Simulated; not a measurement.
# Simulated STM of Pt(100)-(3x1)-I, hollow site, part 2 of 3

Wanted: filled- and empty-state images of Pt(100)-(3x1)-I, hollow site.

Plane-wave DFT, PBE-D3(BJ), built-in PAW (the session's first sound run).

So far, work function, upper face (eV): step 2 (relaxation) 4.29.

## Step 3: Images and spectra

This step: plane-wave DFT, PBE-D3(BJ), built-in PAW; Tersoff-Hamann images.

In the Tersoff-Hamann model the current follows the density of the states between the Fermi level and the bias, at the tip's place. That density is a faint tail, so the mesh is dense, empty bands are added and converged tightly, and narrow windows give the spectrum.

Input file input.yaml:

```yaml
crystal:
  lattice:
    - [8.3155757468, 0.0, 0.0]
    - [0.0, 2.7718585823, 0.0]
    - [0.0, 0.0, 24.8858414693]
  atoms:
    - { symbol: Pt, position: [0.1666666667, 0.5, 0.341559678] }
    - { symbol: Pt, position: [0.5000000017, 0.5, 0.341559678] }
    - { symbol: Pt, position: [0.8333333317, 0.5, 0.341559678] }
    - { symbol: Pt, position: [1.7e-09, 0.0, 0.4203193214] }
    - { symbol: Pt, position: [0.3333333317, 0.0, 0.4203193214] }
    - { symbol: Pt, position: [0.6666666667, 0.0, 0.4203193214] }
    - { symbol: Pt, position: [0.1666666667, 0.5, 0.4995857083] }
    - { symbol: Pt, position: [0.4995780572, 0.5, 0.4990994658] }
    - { symbol: Pt, position: [0.8337552762, 0.5, 0.4990994658] }
    - { symbol: Pt, position: [-0.0083366053, 0.0, 0.5788749571] }
    - { symbol: Pt, position: [0.3416699387, 0.0, 0.5788749571] }
    - { symbol: Pt, position: [0.6666666667, 0.0, 0.5778952344] }
    - { symbol: I, position: [0.1666666667, 0.5, 0.667588748] }
kpoints:
  mp_grid: { grid: [8, 22, 1] }
hamiltonian:
  xc: pbe
  dispersion: d3bj
scf:
  occupations: { method: fermi_dirac, width: 0.05 }
  convergence: { dr2_threshold: 1.0e-09 }
  n_extra_bands: 26
efield:
  axis: 3
  dipole_correction: true
  ramp_position: 0.97
  ramp_width: 0.06
output:
  band_densities:
    - { e_range: [-0.1, 0] }
    - { e_range: [-0.5, 0] }
    - { e_range: [-1.0, 0] }
    - { e_range: [0, 0.1] }
    - { e_range: [0, 0.5] }
    - { e_range: [0, 1.0] }
    - { e_range: [-2.0, -1.8] }
    - { e_range: [-1.8, -1.6] }
    - { e_range: [-1.6, -1.4] }
    - { e_range: [-1.4, -1.2] }
    - { e_range: [-1.2, -1.0] }
    - { e_range: [-1.0, -0.8] }
    - { e_range: [-0.8, -0.6] }
    - { e_range: [-0.6, -0.4] }
    - { e_range: [-0.4, -0.2] }
    - { e_range: [-0.2, 0.0] }
    - { e_range: [0.0, 0.2] }
    - { e_range: [0.2, 0.4] }
    - { e_range: [0.4, 0.6] }
    - { e_range: [0.6, 0.8] }
    - { e_range: [0.8, 1.0] }
    - { e_range: [1.0, 1.2] }
    - { e_range: [1.2, 1.4] }
    - { e_range: [1.4, 1.6] }
    - { e_range: [1.6, 1.8] }
    - { e_range: [1.8, 2.0] }
  band_residual_tolerance: 0.0001
  dos: { projected: true, e_range: [-5, 4] }
  write_potential: true
  write_density: true
  volumetric_format: npy
```

The run is started by

```
$ dft run input.yaml --threads 4 --pin off --max-ram 6144MiB --backend cpu --events-out ev --progress --plain --runs-dir out
```

Numbers of over 12 decimals in the logs are rounded to 6 here.

The program printed:

```text
[...]
Crystal: 13 atoms, lattice volume = 573.609 Å³
Basis set: ecut = 420 eV, 11225 PW (Γ)
Bands: 143, of which v1, the nominal top of the filled ones, is band 117 counted from 1 (116 counted from 0)
Symmetry: 4 space group operations
[...]
k-points: 60 of 176
[...]
SCF iter   1: F=—  HF=-157791.313751 eV  |F-HF|=—  |Δ(HF+E_count)|=         —  Δρ=1.44e-2  dr2=1.85e1  ethr=1.77e-3  p=0.096 e·Å  D=3.03e-2 V/Å  ΔV_dip=-0.75 eV  dr2_dipole=6.75e0  V_vac-E_F(+/−)=4.29/5.04 eV  ⟨swp⟩=7.9  Hψ=37621  notcnv=0  defer=405
[...]
SCF iter  15: F=-157791.067909 eV  HF=-157791.067909 eV  |F-HF|=5.82e-11  |Δ(HF+E_count)|=   1.40e-9  Δρ=1.30e-7  dr2=2.77e-10  ethr=1.00e-12  p=0.179 e·Å  D=5.64e-2 V/Å  ΔV_dip=-1.40 eV  dr2_dipole=1.03e-12  V_vac-E_F(+/−)=4.26/5.66 eV  ⟨swp⟩=18.6  Hψ=35137  notcnv=0
SCF 1 converged in 15 iterations: F = -157791.067909 eV  dr2 = 2.77e-10
[...]
SCF converged after 15 iterations
Free energy (F): -157791.067909 eV
[...]
Internal energy: -157790.876324 eV  (E = F + TS)
E sigma→0 (E₀):  -157790.972116 eV
Entropy (-TS):   -0.191585 eV (-14.737 meV/atom)
Fermi energy:    4.762227 eV
Dipole field:    D = 0.056366 V/Å  (p = 0.178677 e·Å, saw-weighted, corrected)
Work function:   Φ+ = 4.2607 eV   Φ− = 5.6634 eV
[...]
--- Band table (eV; the first three rows and the last of 60) ---
  k-point 0: bands = [... 113 lower, 4.2244, 4.2571, 4.6042, 4.6827, 4.7049, 4.7950, 4.8278, 4.8846, ... 22 higher]
  k-point 1: bands = [... 113 lower, 4.2308, 4.2440, 4.5377, 4.6570, 4.6686, 4.7704, 4.7758, 4.8218, ... 22 higher]
  k-point 2: bands = [... 113 lower, 4.2127, 4.3093, 4.4275, 4.6053, 4.6330, 4.6945, 4.7547, 4.7833, ... 22 higher]
  k-point 59: bands = [... 113 lower, 5.2719, 5.2796, 5.7504, 5.8555, 7.0183, 7.0360, 7.0408, 7.2291, ... 22 higher]
--- Band densities, each state counted as filled ---
  window                                       electrons  max residual (eV)  cut levels
  e_range: [-0.1, 0]                            2.147727             4.7e-6           0
  e_range: [-0.5, 0]                           10.261364             4.7e-6           0
  e_range: [-1, 0]                             21.102273             4.7e-6           0
  e_range: [0, 0.1]                             2.500000             8.7e-6           0
  e_range: [0, 0.5]                             7.681818             3.2e-5           0
  e_range: [0, 1]                              10.295455             4.5e-5           0
  e_range: [-2, -1.8]                           3.806818             2.4e-6           0
  e_range: [-1.8, -1.6]                         3.409091             2.3e-6           0
  e_range: [-1.6, -1.4]                         3.806818             2.2e-6           0
  e_range: [-1.4, -1.2]                         4.250000             2.4e-6           0
  e_range: [-1.2, -1]                           3.727273             2.3e-6           0
  e_range: [-1, -0.8]                           4.056818             2.3e-6           0
  e_range: [-0.8, -0.6]                         4.852273             2.3e-6           0
  e_range: [-0.6, -0.4]                         3.727273             2.3e-6           0
  e_range: [-0.4, -0.2]                         3.909091             2.3e-6           0
  e_range: [-0.2, 0]                            4.556818             4.7e-6           0
  e_range: [0, 0.2]                             4.715909             1.7e-5           0
  e_range: [0.2, 0.4]                           2.250000             1.6e-5           0
  e_range: [0.4, 0.6]                           1.261364             4.5e-5           0
  e_range: [0.6, 0.8]                           1.250000             4.1e-5           0
  e_range: [0.8, 1]                             0.818182             4.4e-5           0
  e_range: [1, 1.2]                             0.750000             3.8e-5           0
  e_range: [1.2, 1.4]                           0.829545             3.8e-5           0
  e_range: [1.4, 1.6]                           0.670455             3.8e-5           0
  e_range: [1.6, 1.8]                           0.852273             3.1e-5           0
  e_range: [1.8, 2]                             0.920455             3.5e-5           0
```

Wall time 3.2 min (4 threads of Intel Xeon Platinum 8223CL at 3.00GHz (Skylake/Cascade Lake), shared host); peak memory 5.2 GiB.

This step gave:

```
energy at zero smearing        : -157790.9721 eV
work function, upper face      : 4.261 eV
work function, lower face      : 5.663 eV
dipole along the normal        : 0.1787 e·Å
decay constant at -0.1 V       : 1.262 Å⁻¹
decay constant at -0.5 V       : 1.231 Å⁻¹
decay constant at -1 V         : 1.248 Å⁻¹
decay constant at +0.1 V       : 1.218 Å⁻¹
decay constant at +0.5 V       : 1.133 Å⁻¹
decay constant at +1 V         : 1.087 Å⁻¹
step between the vacuum levels : -1.403 eV
```

Tip height over the top atom over a1 and a2. Constant current at the density 2.266e-05 e/Å^3, sample bias +0.5 V.

Ten even steps from '0' (1.67 Å) to '9' (3.96 Å):
```
889999999887765320000000235677
889999999887765320000000235677
889999999887765320000000235677
889999999887765320000000235677
899999999988765321000001235678
899999999988765421000001245678
899999999988765421000001245678
899999999988765421000001245678
899999999988765421000001245678
899999999988765421000001245678
899999999988765421000001245678
899999999988765421000001245678
899999999988765421000001245678
899999999988765421000001245678
899999999988765321000001235678
889999999887765320000000235677
889999999887765320000000235677
889999999887765320000000235677
889999999887765320000000235677
889999999887765320000000235677
```
Columns: a1 from 0 to 0.967; rows upwards: a2 from 0 to 0.95.

Tip height over the top atom over a1 and a2. Constant current at the density 4.745e-05 e/Å^3, sample bias +1 V.

Ten even steps from '0' (1.74 Å) to '9' (3.97 Å):
```
889999999887764310000000134677
889999999887764310000000134677
889999999887765320000000235677
899999999987765320000000235677
899999999987765320000000235677
899999999988765320000000235678
899999999988765320000000235678
899999999988765320000000235678
899999999988765320000000235678
899999999988765321000001235678
899999999988765320000000235678
899999999988765320000000235678
899999999988765320000000235678
899999999988765320000000235678
899999999987765320000000235677
899999999987765320000000235677
889999999887765320000000235677
889999999887764310000000134677
889999999887764310000000134677
889999999887764310000000134677
```
Columns: a1 from 0 to 0.967; rows upwards: a2 from 0 to 0.95.

Tip height over the top atom over a1 and a2. Constant current at the density 2.344e-06 e/Å^3, sample bias -0.1 V.

Values in Å, 12 rows by 16 columns, each cell a mean:
```
3.57 3.70 3.77 3.76 3.69 3.54 3.29 2.92 2.36 1.94 1.86 1.86 1.98 2.44 2.97 3.33
3.61 3.75 3.81 3.80 3.73 3.58 3.34 2.98 2.42 1.97 1.86 1.86 2.01 2.51 3.02 3.37
3.66 3.80 3.86 3.85 3.78 3.63 3.40 3.04 2.50 2.01 1.86 1.87 2.06 2.58 3.08 3.43
3.71 3.85 3.91 3.90 3.83 3.68 3.45 3.10 2.58 2.05 1.87 1.88 2.11 2.66 3.14 3.48
3.74 3.88 3.94 3.93 3.86 3.71 3.48 3.14 2.62 2.08 1.87 1.88 2.15 2.70 3.18 3.51
3.76 3.89 3.95 3.95 3.87 3.73 3.50 3.16 2.64 2.09 1.87 1.89 2.16 2.72 3.20 3.53
3.75 3.88 3.94 3.94 3.87 3.72 3.49 3.15 2.63 2.09 1.87 1.88 2.16 2.71 3.19 3.52
3.72 3.86 3.92 3.92 3.84 3.70 3.46 3.12 2.60 2.06 1.87 1.88 2.13 2.68 3.16 3.50
3.69 3.82 3.88 3.88 3.80 3.66 3.42 3.07 2.54 2.03 1.86 1.87 2.09 2.62 3.11 3.45
3.63 3.76 3.83 3.82 3.75 3.60 3.36 3.00 2.45 1.98 1.86 1.87 2.03 2.53 3.04 3.39
3.58 3.72 3.78 3.78 3.70 3.55 3.31 2.94 2.38 1.95 1.86 1.86 1.99 2.46 2.99 3.34
3.55 3.69 3.75 3.75 3.68 3.52 3.28 2.91 2.34 1.93 1.86 1.86 1.97 2.42 2.95 3.31
```
Columns: a1 from 0 to 0.967; rows upwards: a2 from 0 to 0.95.

Tip height over the top atom over a1 and a2. Constant current at the density 2.179e-05 e/Å^3, sample bias -1 V.

Values in Å, 12 rows by 16 columns, each cell a mean:
```
3.64 3.77 3.84 3.83 3.76 3.61 3.38 3.04 2.56 2.18 2.05 2.06 2.22 2.63 3.08 3.41
3.65 3.79 3.85 3.84 3.77 3.63 3.40 3.06 2.58 2.19 2.05 2.06 2.23 2.65 3.10 3.43
3.67 3.80 3.86 3.86 3.79 3.64 3.42 3.09 2.61 2.20 2.05 2.06 2.25 2.68 3.13 3.45
3.69 3.82 3.88 3.88 3.81 3.67 3.44 3.11 2.65 2.21 2.05 2.06 2.27 2.72 3.15 3.47
3.71 3.83 3.89 3.89 3.82 3.68 3.46 3.13 2.67 2.22 2.05 2.06 2.28 2.74 3.17 3.49
3.71 3.84 3.90 3.90 3.83 3.69 3.46 3.14 2.68 2.23 2.05 2.06 2.29 2.75 3.18 3.49
3.71 3.84 3.90 3.89 3.82 3.68 3.46 3.14 2.67 2.23 2.05 2.06 2.28 2.74 3.18 3.49
3.70 3.83 3.89 3.88 3.81 3.67 3.45 3.12 2.66 2.22 2.05 2.06 2.27 2.72 3.16 3.48
3.68 3.81 3.87 3.87 3.80 3.65 3.43 3.10 2.63 2.21 2.05 2.06 2.26 2.70 3.14 3.46
3.66 3.79 3.85 3.85 3.78 3.63 3.40 3.07 2.60 2.19 2.05 2.06 2.24 2.66 3.11 3.43
3.64 3.78 3.84 3.83 3.76 3.62 3.38 3.05 2.57 2.18 2.05 2.06 2.22 2.64 3.09 3.42
3.64 3.77 3.83 3.83 3.75 3.61 3.37 3.03 2.56 2.17 2.05 2.06 2.22 2.63 3.07 3.41
```
Columns: a1 from 0 to 0.967; rows upwards: a2 from 0 to 0.95.

Density over a1 and a2. Constant height 3.5 Å over the top atom, sample bias -0.5 V.

Values in units of 1e-5 e/Å³, 12 rows by 16 columns, each cell a mean:
```
1.9 2.7 3.2 3.1 2.6 1.8 1.0 0.5 0.2 0.1 0.1 0.1 0.1 0.3 0.6 1.1
2.0 2.8 3.4 3.3 2.7 1.9 1.1 0.5 0.2 0.1 0.1 0.1 0.1 0.3 0.6 1.2
2.1 3.0 3.6 3.6 2.9 2.0 1.2 0.6 0.3 0.1 0.1 0.1 0.1 0.3 0.6 1.2
2.3 3.3 3.9 3.9 3.2 2.1 1.2 0.6 0.3 0.1 0.1 0.1 0.1 0.3 0.7 1.3
2.4 3.5 4.1 4.1 3.3 2.3 1.3 0.6 0.3 0.1 0.1 0.1 0.1 0.3 0.7 1.4
2.5 3.5 4.2 4.2 3.4 2.3 1.3 0.6 0.3 0.1 0.1 0.1 0.1 0.3 0.7 1.4
2.4 3.5 4.2 4.1 3.4 2.3 1.3 0.6 0.3 0.1 0.1 0.1 0.1 0.3 0.7 1.4
2.3 3.4 4.0 3.9 3.2 2.2 1.3 0.6 0.3 0.1 0.1 0.1 0.1 0.3 0.7 1.3
2.2 3.2 3.7 3.7 3.0 2.1 1.2 0.6 0.3 0.1 0.1 0.1 0.1 0.3 0.6 1.3
2.0 2.9 3.4 3.4 2.8 1.9 1.1 0.6 0.2 0.1 0.1 0.1 0.1 0.3 0.6 1.2
1.9 2.7 3.2 3.2 2.6 1.8 1.1 0.5 0.2 0.1 0.1 0.1 0.1 0.3 0.6 1.1
1.9 2.7 3.1 3.1 2.5 1.8 1.0 0.5 0.2 0.1 0.1 0.1 0.1 0.3 0.6 1.1
```
Columns: a1 from 0 to 0.967; rows upwards: a2 from 0 to 0.95.

Local density of states 4 A over the top atom against energy, zero at the Fermi level; values in e/(Å³ eV):

| energy (eV) | mean over the cell | over I (atom 13) | over Pt (atom 10) |
| --- | --- | --- | --- |
| -1.90 | 1.5e-6 | 4.8e-6 | 1.9e-6 |
| -1.70 | 1.4e-6 | 3.9e-6 | 1.9e-6 |
| -1.50 | 2.6e-6 | 7.5e-6 | 3.5e-6 |
| -1.30 | 2.3e-6 | 6.1e-6 | 3.2e-6 |
| -1.10 | 2.8e-6 | 7.8e-6 | 3.7e-6 |
| -0.90 | 3.6e-6 | 9.9e-6 | 4.9e-6 |
| -0.70 | 4.6e-6 | 1.2e-5 | 6.4e-6 |
| -0.50 | 6.6e-6 | 1.7e-5 | 9.1e-6 |
| -0.30 | 8.7e-6 | 2.4e-5 | 1.1e-5 |
| -0.10 | 7.6e-6 | 2.2e-5 | 9.1e-6 |
| -0.05 | 6.6e-6 | 2.1e-5 | 7.5e-6 |
| 0.05 | 1.0e-5 | 3.1e-5 | 1.2e-5 |
| 0.10 | 1.1e-5 | 3.4e-5 | 1.4e-5 |
| 0.30 | 1.5e-5 | 4.2e-5 | 2.0e-5 |
| 0.50 | 1.6e-5 | 4.3e-5 | 2.1e-5 |
| 0.70 | 2.2e-5 | 5.8e-5 | 3.0e-5 |
| 0.90 | 1.6e-5 | 4.3e-5 | 2.1e-5 |
| 1.10 | 2.0e-5 | 4.7e-5 | 2.6e-5 |
| 1.30 | 2.2e-5 | 5.6e-5 | 2.9e-5 |
| 1.50 | 3.4e-5 | 7.9e-5 | 4.5e-5 |
| 1.70 | 3.9e-5 | 1.0e-4 | 5.2e-5 |
| 1.90 | 6.1e-5 | 1.4e-4 | 8.5e-5 |

States from 0 to 0.1 eV. Table of planar mean of the window's density by height over the top atom:

| height over the top atom (Å) | planar mean of the window's density (e/Å³) |
| --- | --- |
| 1.50 | 4.2e-4 |
| 1.75 | 2.4e-4 |
| 2.00 | 1.3e-4 |
| 2.25 | 7.3e-5 |
| 2.50 | 4.0e-5 |
| 2.75 | 2.2e-5 |
| 3.00 | 1.2e-5 |
| 3.25 | 6.3e-6 |
| 3.50 | 3.4e-6 |
| 3.75 | 1.8e-6 |
| 4.00 | 1.0e-6 |
| 4.25 | 5.5e-7 |
| 4.50 | 3.0e-7 |
| 4.75 | 1.6e-7 |
| 5.00 | 9.0e-8 |
| 5.25 | 5.0e-8 |
| 5.50 | 2.8e-8 |
| 5.75 | 1.5e-8 |
| 6.00 | 8.5e-9 |
| 6.25 | 4.8e-9 |
| 6.50 | 2.7e-9 |
| 6.75 | 1.5e-9 |

Projected DOS per atom over height of the atomic layer and energy from the Fermi level. Layers: Pt3 Pt3 Pt3 Pt3 I from below.

Ten even steps from '0' (0.04 states/eV) to '9' (2.48 states/eV), each cell a mean:
```
00010
00000
00001
00000
00000
00001
00000
10011
21121
67751
66652
95581
94471
74471
84471
94481
52241
78872
56752
46653
45443
45557
```
Columns: height of the atomic layer (Å) from 8.5 to 16.6 (not evenly spaced); rows upwards: energy from the Fermi level (eV) from -4.97 to 3.92.

Band density in the ca plane at fractional y = 0.500, with atoms of Pt and I within 0.2 Å of it.

Ten steps, logarithmic in the rise over the least value, from '0' (0.00 Å⁻³) to '9' (0.10 Å⁻³), each cell a mean:
```
23333201111134442111211001111000000000000000
46666410111367874101110000000000000000000000
57888620002588986200000000000000000000000000
57888630002589986200000000000000000000000000
57888620002589885200100000000000000000000000
35666410111367763111111000000000000000000000
23332101110134431112111000000000000000000000
22222101110123321122111000000000000000000000
35655411111357653111111000000000000000000000
47878620001589885201110000000000000000000000
57888630002589886200000000000000000000000000
57888620002588986200000000000000000000000000
46777510111468875101110000000000000000000000
23444201111245542111111001110000000000000000
11122101111123321011210022321100000000000000
23444211111356663111111234432100000000000000
46777510101589986201112444443210000000000000
47888620002699996310013433444210000000000000
46888620002589996310013433444210000000000000
46777520001589996200012444443210000000000000
24554311111367764111111244443100000000000000
11122101111123321011210123322100000000000000
```
Columns run along c (16.0 Å, from fractional 0.30 to 0.94 of the cell), rows up along a (8.3 Å). Atoms in or near the plane, at fractional coordinates: Pt at (0.34, 0.17), Pt at (0.34, 0.50), Pt at (0.34, 0.83), Pt at (0.50, 0.17), Pt at (0.50, 0.50), Pt at (0.50, 0.83), I at (0.67, 0.17).

Band density in the ca plane at fractional y = 0.500, with atoms of Pt and I within 0.2 Å of it.

Values in Å⁻³, 12 rows by 16 columns, each cell a mean:
```
0.04 0.05 0.01 0.01 0.04 0.06 0.01 0.01 0.00 0.00 0.00 0.00 0.00 0.00 0.00 0.00
0.15 0.24 0.03 0.00 0.16 0.23 0.02 0.00 0.00 0.00 0.00 0.00 0.00 0.00 0.00 0.00
0.12 0.18 0.02 0.00 0.15 0.18 0.01 0.00 0.00 0.00 0.00 0.00 0.00 0.00 0.00 0.00
0.02 0.02 0.01 0.01 0.02 0.03 0.01 0.01 0.00 0.00 0.00 0.00 0.00 0.00 0.00 0.00
0.04 0.05 0.01 0.01 0.05 0.06 0.01 0.01 0.00 0.00 0.00 0.00 0.00 0.00 0.00 0.00
0.15 0.24 0.03 0.00 0.18 0.21 0.02 0.00 0.00 0.00 0.00 0.00 0.00 0.00 0.00 0.00
0.12 0.18 0.02 0.00 0.13 0.20 0.01 0.00 0.00 0.00 0.00 0.00 0.00 0.00 0.00 0.00
0.02 0.02 0.00 0.01 0.02 0.03 0.00 0.01 0.00 0.01 0.00 0.00 0.00 0.00 0.00 0.00
0.03 0.04 0.01 0.00 0.06 0.08 0.01 0.01 0.02 0.04 0.01 0.00 0.00 0.00 0.00 0.00
0.16 0.24 0.03 0.00 0.23 0.30 0.02 0.00 0.03 0.03 0.02 0.00 0.00 0.00 0.00 0.00
0.12 0.17 0.02 0.00 0.19 0.26 0.02 0.00 0.02 0.03 0.02 0.00 0.00 0.00 0.00 0.00
0.02 0.02 0.00 0.01 0.02 0.04 0.00 0.01 0.01 0.03 0.01 0.00 0.00 0.00 0.00 0.00
```
Columns run along c (16.0 Å, from fractional 0.30 to 0.94 of the cell), rows up along a (8.3 Å). Atoms in or near the plane, at fractional coordinates: Pt at (0.34, 0.17), Pt at (0.34, 0.50), Pt at (0.34, 0.83), Pt at (0.50, 0.17), Pt at (0.50, 0.50), Pt at (0.50, 0.83), I at (0.67, 0.17).

Band density in the ca plane at fractional y = 0.500, with atoms of Pt and I within 0.2 Å of it.

Ten steps, logarithmic in the rise over the least value, from '0' (0.00 Å⁻³) to '9' (0.81 Å⁻³), each cell a mean:
```
34443212221134431122221011111000000000000000
56777521111367763112211000000000000000000000
68999741002588886211111000000000000000000000
79999851002688886311111000000000000000000000
68889741012578875211111100000000000000000000
46666421111357753122222100000000000000000000
34433212221124431122332110000000000000000000
33333112221123321122332110000000000000000000
45666411211356653122222100000000000000000000
68888731112478875211221100000000000000000000
79999851002688886311111000000000000000000000
68999841002588886211111000000000000000000000
57777521111367864111211000000000000000000000
34444212221135542122221011111000000000000000
33332112221023321122211123321100000000000000
45554311211246653112211244442100000000000000
57888631111478875211112444443210000000000000
68999841002689987310013433333210000000000000
68999841002689987310013423433210000000000000
57888631112578885211112444443210000000000000
45555311211256653112111344443100000000000000
33332112221023321122211123332100000000000000
```
Columns run along c (16.0 Å, from fractional 0.30 to 0.94 of the cell), rows up along a (8.3 Å). Atoms in or near the plane, at fractional coordinates: Pt at (0.34, 0.17), Pt at (0.34, 0.50), Pt at (0.34, 0.83), Pt at (0.50, 0.17), Pt at (0.50, 0.50), Pt at (0.50, 0.83), I at (0.67, 0.17).

By hand: a state at energy E under a flat barrier decays with κ = 0.512 √(barrier in eV) Å⁻¹. For the window at +0.1 V the mean barrier is 4.26 − (+0.05) = 4.21 eV, so κ = 1.05 Å⁻¹ for states at the zone centre; the fit gives 1.22 Å⁻¹. It is larger, as for states with momentum along the surface, which decay faster.

Over the biases and setpoints the corrugation runs from 1.9 to 2.3 Å.

(Continued in part 3 of 3.)

[Logs are printed without paths, hosts, clocks, repeated set-up lines and the standing remarks that a program may print on its own settings, such as how far it seeks lower states.]

[Hosts, paths, dates, database ids (printed as entryN), source tags and the programs' standing remarks are cut or masked in the printed files.]
